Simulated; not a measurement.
## Mo2C monolayer: from the cell to its phonons

The cell holds 3 atoms: 1 C and 2 Mo. Cell: a = 2.954 Å, b = 2.954 Å, c = 28.600 Å, α = 90.0°, β = 90.0°, γ = 120.0°. Vacuum lies along c.

```xyz
3
Lattice="2.9535 0.0000 0.0000 -1.4768 2.5578 0.0000 0.0000 0.0000 28.6000" Properties=species:S:1:pos:R:3
C     0.0000    0.0000   10.0000
Mo    0.0000    1.7052   11.1727
Mo    1.4768    0.8526    8.8273
```

```
method                                                  : DFT PBEsol, scalar-relativistic, plane waves, PAW
program                                                 : unnamed code
settings of one run                                     : cutoff 420 eV, 18×18×1 k-mesh, 6×6×1 q-mesh, Methfessel-Paxton occupations, smearing width 0.15 eV
cost                                                    : 4 runs, 9.1 min in all on 8 threads of Arm Neoverse V2, shared host (the runs of this entry)
notes                                                   : Values taken over the cell’s volume include its vacuum. The program’s warnings: eigensolver not converged, symmetry narrowed by fft grid and vibrations at or below zero. With no gap, or one that is small against the smearing, the frequencies hang on the k mesh and the smearing, most of all near Kohn anomalies. In a sheet or slab the interpolated bending branch near Γ is rough, since the rotational sum rule isn’t imposed. A phonon run warned that its eigensolver left some bands unconverged in a pass. The starting cell was built on a prototype and not taken from a measurement. These are harmonic frequencies at zero temperature: anharmonic shifts, linewidths and thermal expansion are left out.
space group after relaxation (within 0.01 Å)            : P-3m1
area per atom                                           : 2.52 Å²
electronic character                                    : no gap on this mesh
highest optical mode at the zone centre (no LO-TO term) : 672 cm⁻¹
lowest optical zone-centre mode                         : 165 cm⁻¹
lowest mode on the q mesh (acoustic modes at Γ apart)   : 38.6 cm⁻¹
highest frequency on the path or at a solved wavevector : 701 cm⁻¹
imaginary modes on the 6×6×1 q mesh                     : none
```

No mode is imaginary at the 7 irreducible wavevectors solved, but between them the interpolated path dips to 9.7i cm⁻¹, so stability is not settled. The optical modes at Γ span 165 to 672 cm⁻¹.

[Logs are printed without paths, hosts, clocks, repeated set-up lines and the standing remarks that a program may print on its own settings, such as how far it seeks lower states.]

[Hosts, paths, dates, database ids (printed as entryN), source tags and the programs' standing remarks are cut or masked in the printed files.]
